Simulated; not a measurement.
# Angle-resolved view of graphene on HfS2

Wanted: the spectral function of graphene on HfS2 in each sheet's zone. Spin–orbit coupling is left out of the bands unless a step names it.

Main program and level: unnamed code; DFT, PBE, plane-wave PAW, default files, scalar-relativistic.

## 1. Set-up

The cell holds 30 atoms: 18 C, 8 S and 4 Hf. Its edges and angles: a = 7.324 Å, b = 7.324 Å, c = 20.209 Å, α = 90.0°, β = 90.0°, γ = 120.0°. It derives from C and HfS2. How the cell was made: stack; lower: HfS2; upper: graphene; cells lower: 4; cells upper: 9; strain percent: 0.6. Regions: upper, 18 atoms (18 C); lower, 12 atoms (8 S and 4 Hf). Vacuum lies along c.

## 2. Relaxing the atoms

Levels and vacuum steps follow bond lengths, so the atoms are relaxed first. A dipole correction cancels the field between unlike faces. A dispersion term is on, which sets the spacing of the sheets.

File input.yaml:

```yaml
crystal:
  lattice:
    - [7.32366418, 0.0, 0.0]
    - [-3.66183209, 6.3424792287, 0.0]
    - [0.0, 0.0, 20.2088062316]
  atoms:
    - { symbol: C, position: [0.11111, 0.22222, 0.653616353] }
    - { symbol: C, position: [0.11111, 0.555553333, 0.653616353] }
    - { symbol: C, position: [0.11111, 0.888886667, 0.653616353] }
    - { symbol: C, position: [0.444443333, 0.22222, 0.653616353] }
    - { symbol: C, position: [0.444443333, 0.555553333, 0.653616353] }
    - { symbol: C, position: [0.444443333, 0.888886667, 0.653616353] }
    - { symbol: C, position: [0.777776667, 0.22222, 0.653616353] }
    - { symbol: C, position: [0.777776667, 0.555553333, 0.653616353] }
    - { symbol: C, position: [0.777776667, 0.888886667, 0.653616353] }
    - { symbol: C, position: [0.222223333, 0.111113333, 0.653616353] }
    - { symbol: C, position: [0.222223333, 0.444446667, 0.653616353] }
    - { symbol: C, position: [0.222223333, 0.77778, 0.653616353] }
    - { symbol: C, position: [0.555556667, 0.111113333, 0.653616353] }
    - { symbol: C, position: [0.555556667, 0.444446667, 0.653616353] }
    - { symbol: C, position: [0.555556667, 0.77778, 0.653616353] }
    - { symbol: C, position: [0.88889, 0.111113333, 0.653616353] }
    - { symbol: C, position: [0.88889, 0.444446667, 0.653616353] }
    - { symbol: C, position: [0.88889, 0.77778, 0.653616353] }
    - { symbol: S, position: [0.166666666, 0.333333334, 0.487847037] }
    - { symbol: S, position: [0.166666666, 0.833333334, 0.487847037] }
    - { symbol: S, position: [0.666666666, 0.333333334, 0.487847037] }
    - { symbol: S, position: [0.666666666, 0.833333334, 0.487847037] }
    - { symbol: Hf, position: [0.0, 0.0, 0.417115342] }
    - { symbol: Hf, position: [0.0, 0.5, 0.417115342] }
    - { symbol: Hf, position: [0.5, 0.0, 0.417115342] }
    - { symbol: Hf, position: [0.5, 0.5, 0.417115342] }
    - { symbol: S, position: [0.333333333, 0.166666666, 0.346383647] }
    - { symbol: S, position: [0.333333333, 0.666666666, 0.346383647] }
    - { symbol: S, position: [0.833333334, 0.166666666, 0.346383647] }
    - { symbol: S, position: [0.833333334, 0.666666666, 0.346383647] }
kpoints:
  mp_grid: { grid: [3, 3, 1] }
scf:
  occupations: { method: fermi_dirac, width: 0.05 }
  n_extra_bands: 22
hamiltonian:
  xc: pbe
  pseudopotentials: { kind: paw }
  dispersion: d3bj
output:
  forces: true
  write_potential: true
  volumetric_format: []
efield:
  axis: 3
  dipole_correction: true
relax:
  f_tol: 0.03
  max_steps: 45
```

Command:

```console
> dft run input.yaml --threads 4 --pin off --max-ram 14336MiB --backend cpu --events-out ev --progress --plain --runs-dir out
```

Numbers of over 12 decimals in the logs are rounded to 6 here.

Output:

```text
Warning: the atoms were moved onto the symmetric positions of the space group found under crystal.symmetry.tolerance 1.0e-5 (fractional; no operation is sought that the atoms, as they stand in a round, miss by more than twice it, and no atom is moved by as much as it), and the run uses the moved positions. Before a round's move an operation carried an atom to 2.44e-5 Å from where it should land, the largest such dist [...]
scf.n_extra_bands = 22 over 112 filled bands (N_el = 224.0): the run solves 134 bands
Engine: dft, aarch64-unknown-linux-gnu
Pseudopotentials: kind: paw
Pseudopotential: C, paw, valence charge 4, recommended cutoff 420 eV (normal), C.paw
Pseudopotential: S, paw, valence charge 6, recommended cutoff 420 eV (normal), S.paw
Pseudopotential: Hf, paw, valence charge 26, recommended cutoff 420 eV (normal), Hf.paw
Functional definition: PBE
  parameter kappa = 0.804
  parameter beta = 0.066725
  exchange = pbe_x(kappa = kappa, mu = beta*pi^2/3)
  correlation = pbe_c(beta = beta)
Crystal: 30 atoms, lattice volume = 938.703 Å³
Basis set: ecut = 420 eV, 18307 PW (Γ), exchange–correlation on 100×100×288 points (8 copies of the dense FFT grid, shifted against one another)
Bands: 134, of which v1, the nominal top of the filled ones, is band 112 counted from 1 (111 counted from 0)
Symmetry: 6 space group operations
Space group: P3m1 (ITA 156), of the structure as read, at distance tolerance 9.8e-5 Å
k-points: 3 of 9 (time reversal used)
Non-local potential: C, projectors of the file, l = 0: 2, l = 1: 2, l = 2: 1
Non-local potential: S, projectors of the file, l = 0: 2, l = 1: 2, l = 2: 2
Non-local potential: Hf, projectors of the file, l = 0: 3, l = 1: 2, l = 2: 2, l = 3: 3
PAW form: soft (Blöchl's): semilocal exchange-correlation on the pseudo side does not see the compensation charge
PAW one-centre angular grid: C, 110 points (default); XC on 64 Gauss nodes
PAW one-centre angular grid: S, 110 points (default); XC on 64 Gauss nodes
PAW one-centre angular grid: Hf, 590 points (default); XC on 64 Gauss nodes
Initial density: superposition of atomic densities (neutral atoms: chi_scale 0, normalization atom), corrected by the library's trained network
Initial wavefunctions: pseudopotential atomic-orbital guess
Functional: x = pbe(κ = 0.804, μ = 0.219515), c = pbe(β = 0.066725)
SCF iter   1: F=—  HF=-74642.700568 eV  |F-HF|=—  |Δ(HF+E_count)|=         —  Δρ=2.16e-3  dr2=2.19e-1  ethr=1.77e-3  p=0.381 e·Å  D=7.35e-2 V/Å  ΔV_dip=-1.48 eV  dr2_dipole=1.09e-1  V_vac-E_F(+/−)=4.09/5.58 eV  ⟨swp⟩=8.0  Hψ=1876  notcnv=0  defer=7
efield: sawtooth ramp at fractional position 0.9500 (placed from the atoms, in the widest stretch of the axis that holds none; the zero of the levels goes with the place), width 0.1000; the density the first Hamiltonian is built on has a dipole p = 0.381 e·Å; the dipole correction subtracts the counter field D = 7.35e-2 V/Å, which shifts the + side's vacuum level by -1.48 eV against the − side's; the planar-averaged density in the ramp window peaks in size at 1.5e-4 e/Å³
preconditioner: auto → LDOS  [metal: Δε(μ)=0.035 eV  Ē_g=11.811 eV  σ=0.050 eV  W_gap=0.17  n_scr=174 (ndim 8)  ℏωp=16.8 eV  f_vac=0.535  D(μ)=4.32/eV (n_scr^D=4)  β→1.0]
SCF iter   2: F=—  HF=-74642.809487 eV  |F-HF|=—  |Δ(HF+E_count)|=   1.09e-1  Δρ=3.49e-3  dr2=1.21e0  ethr=9.76e-5  p=0.084 e·Å  D=1.62e-2 V/Å  ΔV_dip=-0.33 eV  dr2_dipole=5.93e-1  V_vac-E_F(+/−)=4.39/4.72 eV  ⟨swp⟩=3.3  Hψ=817  notcnv=0  defer=30
SCF iter   3: F=—  HF=-74642.665176 eV  |F-HF|=—  |Δ(HF+E_count)|=   1.44e-1  Δρ=9.21e-4  dr2=5.10e-2  ethr=9.76e-5  p=0.268 e·Å  D=5.17e-2 V/Å  ΔV_dip=-1.05 eV  dr2_dipole=1.03e-2  V_vac-E_F(+/−)=4.25/5.30 eV  ⟨swp⟩=3.3  Hψ=752  notcnv=0  defer=30
SCF iter   4: F=—  HF=-74642.658143 eV  |F-HF|=—  |Δ(HF+E_count)|=   7.03e-3  Δρ=3.67e-4  dr2=9.84e-3  ethr=2.28e-5  p=0.274 e·Å  D=5.28e-2 V/Å  ΔV_dip=-1.07 eV  dr2_dipole=5.32e-3  V_vac-E_F(+/−)=4.19/5.26 eV  ⟨swp⟩=2.3  Hψ=636  notcnv=0  defer=24
SCF iter   5: F=—  HF=-74642.657554 eV  |F-HF|=—  |Δ(HF+E_count)|=   5.89e-4  Δρ=7.08e-5  dr2=8.74e-5  ethr=4.39e-6  p=0.257 e·Å  D=4.95e-2 V/Å  ΔV_dip=-1.00 eV  dr2_dipole=4.36e-6  V_vac-E_F(+/−)=4.21/5.21 eV  ⟨swp⟩=2.0  Hψ=469  notcnv=0  defer=24
SCF iter   6: F=-74642.657563 eV  HF=-74642.657561 eV  |F-HF|=1.33e-6  |Δ(HF+E_count)|=   7.36e-6  Δρ=2.48e-5  dr2=1.02e-5  ethr=1.00e-8  p=0.257 e·Å  D=4.96e-2 V/Å  ΔV_dip=-1.00 eV  dr2_dipole=1.95e-7  V_vac-E_F(+/−)=4.21/5.21 eV  ⟨swp⟩=12.7  Hψ=4343  notcnv=0
SCF 1 converged in 6 iterations: F = -74642.657563 eV  dr2 = 1.02e-5
  greatest PAW one-centre occupation: 0.999 electrons in one spin orbital (limit 2), on the Hf atom at site 23 (counted from 0), in its partial waves of l = 0
relax step   1: F+E_penalty+E_count = -74642.65756265 eV  Δ(F+E_penalty+E_count) = +0.000e0 eV  max|allowed force component| = 1.099e-1 eV/Å  Δτ_max = 0.0000 Å  (6 SCF iters, dr2 threshold 2.25e-5 eV, accepted)
Initial density: handed on by an earlier stage of this run
Initial wavefunctions: those handed on with the density
iter 1 solved again at ethr=8.20e-6 eV; its pass at ethr=3.10e-3 eV (dr2=1.84e-2 eV) is discarded
SCF iter   1: F=—  HF=-74642.662073 eV  |F-HF|=—  |Δ(HF+E_count)|=         —  Δρ=1.24e-3  dr2=1.91e-2  ethr=8.20e-6  p=0.257 e·Å  D=4.96e-2 V/Å  ΔV_dip=-1.00 eV  dr2_dipole=9.29e-6  V_vac-E_F(+/−)=4.21/5.21 eV  ⟨swp⟩=2.0  Hψ=1168  notcnv=0  defer=24
efield: sawtooth ramp at fractional position 0.9500 (handed on by an earlier solve), width 0.1000; the density the first Hamiltonian is built on has a dipole p = 0.257 e·Å; the dipole correction subtracts the counter field D = 4.96e-2 V/Å, which shifts the + side's vacuum level by -1.00 eV against the − side's; the planar-averaged density in the ramp window peaks in size at 9.4e-7 e/Å³
preconditioner: auto → LDOS  [metal: Δε(μ)=0.107 eV  Ē_g=11.768 eV  σ=0.050 eV  W_gap=0.49  n_scr=174 (ndim 8)  ℏωp=16.8 eV  f_vac=0.535  D(μ)=3.93/eV (n_scr^D=4)  β→1.0]
SCF iter   2: F=—  HF=-74642.663902 eV  |F-HF|=—  |Δ(HF+E_count)|=   1.83e-3  Δρ=9.35e-4  dr2=3.36e-2  ethr=8.20e-6  p=0.269 e·Å  D=5.19e-2 V/Å  ΔV_dip=-1.05 eV  dr2_dipole=6.61e-4  V_vac-E_F(+/−)=4.17/5.22 eV  ⟨swp⟩=2.7  Hψ=703  notcnv=0  defer=24
SCF iter   3: F=—  HF=-74642.657505 eV  |F-HF|=—  |Δ(HF+E_count)|=   6.40e-3  Δρ=1.59e-4  dr2=4.99e-4  ethr=8.20e-6  p=0.260 e·Å  D=5.02e-2 V/Å  ΔV_dip=-1.01 eV  dr2_dipole=4.86e-5  V_vac-E_F(+/−)=4.21/5.22 eV  ⟨swp⟩=2.0  Hψ=538  notcnv=0  defer=24
[...]
SCF iter   4: F=—  HF=-74642.660642 eV  |F-HF|=—  |Δ(HF+E_count)|=   1.81e-4  Δρ=8.91e-5  dr2=1.86e-4  ethr=8.18e-7  p=0.259 e·Å  D=4.98e-2 V/Å  ΔV_dip=-1.01 eV  dr2_dipole=4.25e-5  V_vac-E_F(+/−)=4.21/5.21 eV  ⟨swp⟩=2.0  Hψ=614  notcnv=0  defer=24
SCF iter   5: F=—  HF=-74642.660624 eV  |F-HF|=—  |Δ(HF+E_count)|=   1.75e-5  Δρ=2.73e-5  dr2=1.31e-5  ethr=8.28e-8  p=0.257 e·Å  D=4.96e-2 V/Å  ΔV_dip=-1.00 eV  dr2_dipole=6.69e-7  V_vac-E_F(+/−)=4.20/5.21 eV  ⟨swp⟩=2.3  Hψ=529  notcnv=0  defer=24
SCF iter   6: F=—  HF=-74642.660810 eV  |F-HF|=—  |Δ(HF+E_count)|=   1.86e-4  Δρ=7.37e-6  dr2=4.20e-7  ethr=5.84e-9  p=0.258 e·Å  D=4.97e-2 V/Å  ΔV_dip=-1.00 eV  dr2_dipole=1.38e-7  V_vac-E_F(+/−)=4.20/5.21 eV  ⟨swp⟩=2.0  Hψ=568  notcnv=0  defer=24
SCF iter   7: F=-74642.660812 eV  HF=-74642.660812 eV  |F-HF|=5.06e-7  |Δ(HF+E_count)|=   1.96e-6  Δρ=2.60e-6  dr2=7.35e-8  ethr=4.46e-11  p=0.258 e·Å  D=4.96e-2 V/Å  ΔV_dip=-1.00 eV  dr2_dipole=2.69e-9  V_vac-E_F(+/−)=4.20/5.21 eV  ⟨swp⟩=10.0  Hψ=3144  notcnv=0
SCF 3 converged in 7 iterations: F = -74642.660812 eV  dr2 = 7.35e-8
  greatest PAW one-centre occupation: 0.999 electrons in one spin orbital (limit 2), on the Hf atom at site 25 (counted from 0), in its partial waves of l = 0
relax step   3: F+E_penalty+E_count = -74642.66081245 eV  Δ(F+E_penalty+E_count) = -3.234e-3 eV  max|allowed force component| = 2.963e-2 eV/Å  Δτ_max = 0.0251 Å  (7 SCF iters, accepted)
NSCF: frozen V_eff on 3 k-points
the band table was solved once a step of the walk had ended and its energy, with any forces and stress, was formed, with the checks that follow a solve (2210 applications of the Hamiltonian). They found nothing against the state; the energy, forces and stress were not computed again (output.eigenvalues in the input reference)
WARN: The output density's exchange-correlation potential varies sharply where the density is thin. Do not read a vacuum level from v_tot or v_xc, or from such a field of the output density. On a cell that repeats whose density bears no net charge and no dipole along the vacuum's axis use v_es (v_loc + v_h of the components); under efield.dipole_correction with no amplitude use v_es + v_field, which holds any externa [...]
SCF converged after 7 iterations
Free energy (F): -74642.660812 eV
Harris-Foulkes:  -74642.660812 eV  (|F-HF|=5.06e-7)
Internal energy: -74642.628328 eV  (E = F + TS)
E sigma→0 (E₀):  -74642.644570 eV
Entropy (-TS):   -0.032485 eV (-1.083 meV/atom)
Fermi energy:    1.502757 eV
Dipole field:    D = 0.049611 V/Å  (p = 0.257362 e·Å, saw-weighted, corrected)
Work function:   Φ+ = 4.2050 eV   Φ− = 5.2076 eV
Levels:          The Fermi level and band energies are counted from a zero that moves with the ramp; work functions are not
--- Per-component energies (eV) ---
  E_band       = -2703.826676
  E_kinetic    = 4183.926529
  E_local      = -151769.579618  (includes V_loc(G=0)·N_el)
  E_nonlocal   = -4252.738644
  E_hartree    = 73214.972170
  E_xc         = -2842.410298
  E_vxc        = -2835.291943  (∫ρ·V_xc dr)
  E_paw        = -34298.449184  (= ΣΔE_a)
  E_vpaw       = 5538.248067  (= ΣTr[D̂ρ^β])
  E_aug_tail   = 0.000153  (compensation charges beyond the density's cutoff)
  E_efield     = 0.006384  (sawtooth field / dipole correction)
  E_vefield    = 1.610358  (∫n·V_field dr)
  E_ewald      = 41126.885318
  E_disp       = -5.241138  (pairwise vdW)
  E_smearing   = -0.032485  (= −TS)
  E_closure    = 0.000000  (closes the sum)
  Σ components = -74642.660812   (vs F -74642.660812, Δ=0.00e0)
--- Forces (eV/Å), atoms counted from 1 ---
  atom   1  C     -0.00000000     0.02516127     0.00144104
  atom   2  C     -0.02443007    -0.01410471    -0.00011988
  atom   3  C      0.02179030    -0.01258064     0.00144104
  atom   4  C     -0.02565538    -0.01481214    -0.00561019
  atom   5  C      0.02443007    -0.01410471    -0.00011988
  atom   6  C     -0.00000000     0.02820942    -0.00011988
  atom   7  C      0.02565538    -0.01481214    -0.00561019
  atom   8  C     -0.00000000     0.02962428    -0.00561019
  atom   9  C     -0.02179030    -0.01258064     0.00144104
  atom  10  C      0.02565773     0.01481350     0.00028608
  atom  11  C      0.00000000    -0.02544223     0.00065788
  atom  12  C     -0.02203362     0.01272112     0.00065788
  atom  13  C      0.00000000    -0.02792622    -0.00548391
  atom  14  C     -0.02418481     0.01396311    -0.00548391
  atom  15  C      0.02203362     0.01272112     0.00065788
  atom  16  C     -0.02565773     0.01481350     0.00028608
  atom  17  C      0.02418481     0.01396311    -0.00548391
  atom  18  C      0.00000000    -0.02962700     0.00028608
  atom  19  S     -0.00000000    -0.00048915    -0.00345202
  atom  20  S     -0.00042361     0.00024457    -0.00345202
  atom  21  S     -0.00000000     0.00000000    -0.00306140
  atom  22  S      0.00042361     0.00024457    -0.00345202
  atom  23  Hf     0.00000000    -0.00000000    -0.00196710
  atom  24  Hf    -0.00250119    -0.00144406     0.00050320
  atom  25  Hf     0.00000000     0.00288813     0.00050320
  atom  26  Hf     0.00250119    -0.00144406     0.00050320
  atom  27  S     -0.00231970    -0.00133928     0.01033454
  atom  28  S      0.00000000    -0.00000000     0.00939785
  atom  29  S      0.00231970    -0.00133928     0.01033454
  atom  30  S      0.00000000     0.00267856     0.01033454
  max |Σ_I F_I| component: 3.96e-5 eV/Å
--- Band table (eV) ---
  k-point 0: bands = [... 108 lower, 0.2536, 0.2536, 1.4614, 1.4614, 1.5625, 1.5625, 1.6177, 1.7125, ... 18 higher]
  k-point 1: bands = [... 108 lower, -0.3113, -0.2483, -0.2467, -0.1587, 1.7811, 2.2411, 2.4760, 2.4779, ... 18 higher]
  k-point 2: bands = [... 108 lower, -0.5787, -0.2656, -0.1834, -0.1671, 2.6892, 2.6905, 2.7145, 2.9627, ... 18 higher]
--- Relaxed structure (3 steps of the walk, 3 accepted, 0 SCFs on fresh bases) ---
  F+E_penalty+E_count = -74642.66081245 eV   max|allowed force component| = 2.963e-2 eV/Å
  atoms:
    - { symbol: C, position: [0.111140, 0.222280, 0.654110] }
    - { symbol: C, position: [0.111056, 0.555528, 0.653980] }
    - { symbol: C, position: [0.111140, 0.888860, 0.654110] }
    - { symbol: C, position: [0.444341, 0.222170, 0.653633] }
    - { symbol: C, position: [0.444472, 0.555528, 0.653980] }
    - { symbol: C, position: [0.444472, 0.888944, 0.653980] }
    - { symbol: C, position: [0.777830, 0.222170, 0.653633] }
    - { symbol: C, position: [0.777830, 0.555659, 0.653633] }
    - { symbol: C, position: [0.777720, 0.888860, 0.654110] }
    - { symbol: C, position: [0.222287, 0.111143, 0.654009] }
    - { symbol: C, position: [0.222196, 0.444392, 0.654098] }
    - { symbol: C, position: [0.222196, 0.777804, 0.654098] }
    - { symbol: C, position: [0.555506, 0.111012, 0.653616] }
    - { symbol: C, position: [0.555506, 0.444494, 0.653616] }
    - { symbol: C, position: [0.555608, 0.777804, 0.654098] }
    - { symbol: C, position: [0.888857, 0.111143, 0.654009] }
    - { symbol: C, position: [0.888988, 0.444494, 0.653616] }
    - { symbol: C, position: [0.888857, 0.777713, 0.654009] }
    - { symbol: S, position: [0.166650, 0.333301, 0.487855] }
    - { symbol: S, position: [0.166650, 0.833350, 0.487855] }
    - { symbol: S, position: [0.666667, 0.333333, 0.487753] }
    - { symbol: S, position: [0.666699, 0.833350, 0.487855] }
    - { symbol: Hf, position: [-2.1590987438089277e-18, 0, 0.416519] }
    - { symbol: Hf, position: [-2.889787135695876e-7, 0.500000, 0.416566] }
    - { symbol: Hf, position: [0.500000, 2.8897871361278675e-7, 0.416566] }
    - { symbol: Hf, position: [0.500000, 0.500000, 0.416566] }
    - { symbol: S, position: [0.333485, 0.166742, 0.345614] }
    - { symbol: S, position: [0.333333, 0.666667, 0.345763] }
    - { symbol: S, position: [0.833258, 0.166742, 0.345614] }
    - { symbol: S, position: [0.833258, 0.666515, 0.345614] }
```

It took 41 s on 4 threads of Arm Neoverse V1, shared host; peak memory 2.1 GiB.

Relaxation path:

```tsv
step	energy less that of the first step (eV)	largest force component (eV/Å)
1	0.0000	0.1099
2	0.0000	0.1150
3	-0.0032	0.0296
```

Forces are held to the 6 operations that the run works with; a distortion that breaks them can't arise in this run.

The atoms that moved most (Å):

```tsv
atom	dx	dy	dz	length
S29	-0.001	0.000	-0.016	0.016
S27	0.001	0.000	-0.016	0.016
S30	0.000	-0.001	-0.016	0.016
S28	0.000	0.000	-0.013	0.013
Hf23	0.000	0.000	-0.012	0.012
Hf24	0.000	0.000	-0.011	0.011
Hf25	0.000	0.000	-0.011	0.011
Hf26	0.000	0.000	-0.011	0.011
```

Final coordinates:

```cif
data_structure
_symmetry_space_group_name_H-M 'P 1'
_symmetry_Int_Tables_number 1
_cell_length_a 7.3237
_cell_length_b 7.3237
_cell_length_c 20.2088
_cell_angle_alpha 90.000
_cell_angle_beta 90.000
_cell_angle_gamma 120.000
_cell_volume 938.70
loop_
_atom_site_label
_atom_site_type_symbol
_atom_site_fract_x
_atom_site_fract_y
_atom_site_fract_z
_atom_site_occupancy
C1 C 0.11114 0.22228 0.65411 1
C2 C 0.11106 0.55553 0.65398 1
C3 C 0.11114 0.88886 0.65411 1
C4 C 0.44434 0.22217 0.65363 1
C5 C 0.44447 0.55553 0.65398 1
C6 C 0.44447 0.88894 0.65398 1
C7 C 0.77783 0.22217 0.65363 1
C8 C 0.77783 0.55566 0.65363 1
C9 C 0.77772 0.88886 0.65411 1
C10 C 0.22229 0.11114 0.65401 1
C11 C 0.22220 0.44439 0.65410 1
C12 C 0.22220 0.77780 0.65410 1
C13 C 0.55551 0.11101 0.65362 1
C14 C 0.55551 0.44449 0.65362 1
C15 C 0.55561 0.77780 0.65410 1
C16 C 0.88886 0.11114 0.65401 1
C17 C 0.88899 0.44449 0.65362 1
C18 C 0.88886 0.77771 0.65401 1
S19 S 0.16665 0.33330 0.48785 1
S20 S 0.16665 0.83335 0.48785 1
S21 S 0.66667 0.33333 0.48775 1
S22 S 0.66670 0.83335 0.48785 1
Hf23 Hf 0.00000 0.00000 0.41652 1
Hf24 Hf 0.00000 0.50000 0.41657 1
Hf25 Hf 0.50000 0.00000 0.41657 1
Hf26 Hf 0.50000 0.50000 0.41657 1
S27 S 0.33348 0.16674 0.34561 1
S28 S 0.33333 0.66667 0.34576 1
S29 S 0.83326 0.16674 0.34561 1
S30 S 0.83326 0.66652 0.34561 1
```

This step gave:

* free energy: -74642.6608 eV
* energy at zero smearing: -74642.6446 eV
* smearing term TS: 0.03248 eV
* Fermi energy: 1.503 eV
* symmetry operations: 6
* work function, upper face: 4.205 eV
* work function, lower face: 5.208 eV

(Part 1 of 4 ends here.)

[Logs are printed without paths, hosts, clocks, repeated set-up lines and the standing remarks that a program may print on its own settings, such as how far it seeks lower states.]

[Hosts, paths, dates, database ids (printed as entryN), source tags and the programs' standing remarks are cut or masked in the printed files.]

[Maps of the electrostatic potential energy from the program leave out the sawtooth potential of an applied field or a dipole correction, so their vacuum need not be flat; work functions include it.]
